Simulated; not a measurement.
# Quasiparticle gap of MoS2 (2H monolayer), part 2 of 2

How far does one-shot GW move the PBE gap of MoS2 (2H monolayer)?

PBE, then G0W0 on it, plane waves, PAW. Known limits of the many-body steps: not at the basis limit; coarse mesh for a sheet; no spin-orbit coupling.

So far. Step 2 (Bands along the symmetry lines): The gap is direct, at (0.333, 0.333, 0.000). Step 3 (G0W0 on the 9×9×1 mesh): The gap on the mesh goes from 1.78 eV to 2.53 eV, a correction of +0.76 eV. Between the two edge states, bare exchange in place of the xc potential would open the gap by 4.77 eV, and correlation takes back 4.01 eV.

### Step 3. G0W0 on the 9×9×1 mesh (continued)

Level of this step: G0W0 on PBE, plane waves, PAW.

Limits: finite bands, cutoff and mesh; coarse mesh for a sheet; no spin-orbit coupling. v1 is the top filled band, c1 the lowest empty one. The levels before and after the correction (eV, zero at the valence-band top of each column):

```csv
,conduction bottom,valence top
Kohn-Sham,1.78,0.00
G0W0,2.53,0.00
```

```csv
,level,occupation,energy (eV)
Kohn-Sham,(0.333 0.333 0) v2,2,-2.199
Kohn-Sham,(0.333 0.333 0) v1,2,0.000
Kohn-Sham,(0.333 0.333 0) c1,0,1.777
Kohn-Sham,(0.333 0.333 0) c2,0,3.036
G0W0,(0.333 0.333 0) v2,2,-2.512
G0W0,(0.333 0.333 0) v1,2,0.000
G0W0,(0.333 0.333 0) c1,0,2.534
G0W0,(0.333 0.333 0) c2,0,3.776
```

The parts of the quasiparticle energy at the two band edges (eV; QP = start + Σx + Σc − Vxc):

| run | edge | start | Σx | Σc | Vxc | Z | QP |
| --- | --- | --- | --- | --- | --- | --- | --- |
| G0W0 | valence top | -5.92 | -19.26 | 0.46 | -18.86 | 0.72 | -5.85 |
| G0W0 | conduction bottom | -4.14 | -16.21 | -3.55 | -20.58 | 0.72 | -3.32 |

### Step 4. What spin-orbit coupling does to the gap

Spin-orbit coupling can split or shift the edges; a non-collinear run measures by how much.

This step: DFT, PBE with spin-orbit coupling, plane waves, PAW.

Input file input.yaml:

```yaml
crystal:
  lattice:
    - [3.1539850766, 0.0, 0.0]
    - [-1.5769925383, 2.7314311995, 0.0]
    - [0.0, 0.0, 29.5]
  atoms:
    - { symbol: Mo, position: [0.3333333333, 0.6666666667, 0.5] }
    - { symbol: S, position: [0.6666666667, 0.3333333333, 0.553136382] }
    - { symbol: S, position: [0.6666666667, 0.3333333333, 0.446863618] }
  periodic: [true, true, false]
kpoints:
  mp_grid: { grid: [9, 9, 1] }
  band_path:
    path: [[0.0, 0.0, 0.0], [0.5, 0.0, 0.0], [0.3333333333, 0.3333333333, 0.0]]
    npoints: 1
hamiltonian:
  xc: pbe
scf:
  occupations: { method: fixed }
  n_extra_bands: 10
magnetization:
  noncollinear: true
  spin_orbit: true
output:
  eigenvalues: true
```

Run with:

```bash
$ dft run input.yaml --threads 3 --pin off --max-ram 92160MiB --backend cuda --events-out ev --progress --plain --runs-dir out --devices 1 --max-vram 13GiB  # rebuilt from the run's record
```

Numbers of over 12 decimals in the logs are rounded to 6 here.

The program printed:

```text
[...]
GPUs: using 1 of 1 available (devices: 1).
[...]
non-collinear run that drives no moment, with spin-orbit: no starting moment large enough to seed its density (crystal.atoms[].spin), no starting occupations that ask for one, no magnetisation constraint and no magnetic field, so the semilocal B_xc is pinned to zero
[...]
GPU FFT provider: cuFFT
GPU libraries: cuBLAS 13.8.2, cuFFT 12.4.0, cuSOLVER 12.3.4
Crystal: 3 atoms, lattice volume = 254.139 Å³
Basis set: ecut = 420 eV, 4935 PW (Γ)
Bands: 36, of which v1, the nominal top of the filled ones, is band 26 counted from 1 (25 counted from 0)
Symmetry: 12 space group operations + 12 with time reversal
[...]
k-points: 12 of 81 (time reversal used)
Projection manifold: j_resolved (fully-relativistic pseudo-atomic orbitals)
[...]
GPU buffer pool allocated for 115200 grid points (all kernels)
[...]
SCF iter   1: F=—  HF=-6765.429266 eV  |F-HF|=—  |Δ(HF+E_count)|=         —  Δρ=4.05e-2  dr2=6.33e0  dr2_m=0.00e0 (ungated)  ethr=3.10e-3  |M|=0.00e0 ∫|m|=0.00e0 μB  |m|>n=0.0e0 m-floor=0.0e0 τ_xc=0.0e0  β_m=0.30  ⟨swp⟩=7.8  Hψ=2730  notcnv=0  defer=60
[...]
SCF iter  10: F=-6763.985339 eV  HF=-6763.985339 eV  |F-HF|=1.67e-8  |Δ(HF+E_count)|=   1.14e-8  Δρ=4.38e-6  dr2=2.80e-8  dr2_m=0.00e0 (ungated)  ethr=3.81e-10  |M|=0.00e0 ∫|m|=0.00e0 μB  |m|>n=0.0e0 m-floor=0.0e0 τ_xc=0.0e0  ⟨swp⟩=1.7  Hψ=1149  notcnv=0
SCF 1 converged in 10 iterations: F = -6763.985339 eV  dr2 = 2.80e-8
[...]
SCF converged after 10 iterations
Magnetization: |M| = 0.0000 μB,  M = (+0.0000, +0.0000, +0.0000) μB
Absolute magnetization: 0.0000 μB (∫|m|)
  site 0: m = (+0.0000, +0.0000, +0.0000) μB, |m| = 0.0000 μB  (R = 0.99 Å)
  site 1: m = (+0.0000, +0.0000, +0.0000) μB, |m| = 0.0000 μB  (R = 0.99 Å)
  site 2: m = (+0.0000, +0.0000, +0.0000) μB, |m| = 0.0000 μB  (R = 0.99 Å)
Free energy (F): -6763.985339 eV
[...]
Internal energy: -6763.985339 eV  (E = F + TS)
E sigma→0 (E₀):  -6763.985339 eV
Fermi energy:    -5.845110 eV
[...]
--- Band table (eV; the first three rows and the last of 12) ---
  k-point 0: bands = [... 22 lower, -7.3258, -7.3258, -5.9966, -5.9966, -3.1229, -3.1229, -3.0432, -3.0432, ... 6 higher]
  k-point 1: bands = [... 22 lower, -7.0120, -7.0120, -6.0856, -6.0856, -3.3268, -3.3268, -3.2623, -3.2623, ... 6 higher]
  k-point 2: bands = [... 22 lower, -7.1658, -7.1658, -6.5288, -6.5288, -3.7562, -3.7562, -3.4258, -3.4258, ... 6 higher]
  k-point 11: bands = [... 22 lower, -8.1319, -8.1085, -5.9919, -5.8451, -4.1461, -4.1433, -2.8989, -2.8664, ... 6 higher]
```

Wall time 7.1 s (1 × NVIDIA H100 80GB HBM3 (shared by 6 runs) with 3 threads of AMD EPYC 7R13 (Zen 3), shared host); peak memory 0.99 GiB; 14 s of CPU time.

Numbers from this step:

```yaml
gap: 1.699 eV
valence_top_at: K
conduction_bottom_at: K
least_direct_gap: 1.699 eV
cell_height: 29.5 Å
thickness_between_outer_atoms: 3.135 Å
ionisation_potential_top_face: 5.845 eV
electron_affinity_top_face: 4.146 eV
```

The gap stands −0.08 eV against PBE.

With spin-orbit coupling the PBE gap goes from 1.777 eV to 1.699 eV, a change of −0.078 eV, read at the same corners and edge points and on the mesh. Added to the G0W0 gap, 2.534 eV, it gives 2.456 eV.

### Step 5. What came out

```yaml
pbe_gap: 1.78 eV, direct
g0w0_gap_on_the_mesh: 2.53 eV, from k = (0.333, 0.333, 0.000) to k = (0.333, 0.333, 0.000)
with_the_spin_orbit_change: 2.46 eV
gw_settings: 9×9×1 mesh, 337 empty bands, screening to 70 eV
known_limits: not at the basis limit; coarse mesh for a sheet
```

**Reading.** G0W0 changes the gap by +0.76 eV, from 1.78 eV to 2.53 eV on the mesh: the valence edge shifts by +0.07 eV and the conduction edge by +0.82 eV on the run's own scale; in a sheet such absolute shifts are far from their band limit. Z is 0.72 and 0.72 at the edges, as usual for well-defined quasiparticles. The GW step took 97 s, about 15 times the 6.6 s of the PBE step. The run is at finite bands, cutoff and mesh; with a second rung (148 bands and 38 eV gave 2.55 eV, 350 bands and 70 eV 2.53 eV), a line in one over the bands estimates the limit at 2.52 eV on this mesh. Against experiment, by G0W0@PBE with the spin-orbit change: the direct gap of 2.46 eV lies −0.04 eV from the measured 2.5 eV (electronic, 77 K, lower bound, suspended, 2014); the direct gap of 2.46 eV lies +0.66 eV from the measured 1.8 eV (exciton, 2012); the gap of 2.46 eV lies +0.06 eV from the measured 2.4 eV (electronic, on HOPG, 2021); the direct gap of 2.46 eV lies +0.63 eV from the measured 1.83 eV (exciton, on SiO2/Si, 2014); the gap of 2.46 eV lies +0.46 eV from the measured 2 eV (electronic, 300 K, on HOPG, 2018). An exciton line or allowed optical edge lies below the quasiparticle gap by the binding energy; a forbidden edge can push the onset above it. The computed sheet is free-standing; a substrate or cover screens it further and lowers both gap and binding, while the exciton line moves little. The step to the limit would move the fundamental gap by −0.01 eV. The calculation has static nuclei and no excitons; a measured gap holds zero-point and thermal motion, which mostly lowers it. The mesh in the plane is coarse for a sheet; gap and any exciton binding can still move on denser ones.

[Paths, hosts, dates, memory and timing lines, banners, echoed tables and standing remarks are left out of the program output.]

[Logs are printed without paths, hosts, clocks, repeated set-up lines and the standing remarks that a program may print on its own settings, such as how far it seeks lower states.]

[Runs of the session that timed out or met a known fault of the program may be left out.]

[Cells called generated may have been cut or substituted from an entry of the Crystallography Open Database or the Materials Project.]

[Hosts, paths, dates, database ids (printed as entryN), source tags and the programs' standing remarks are cut or masked in the printed files.]
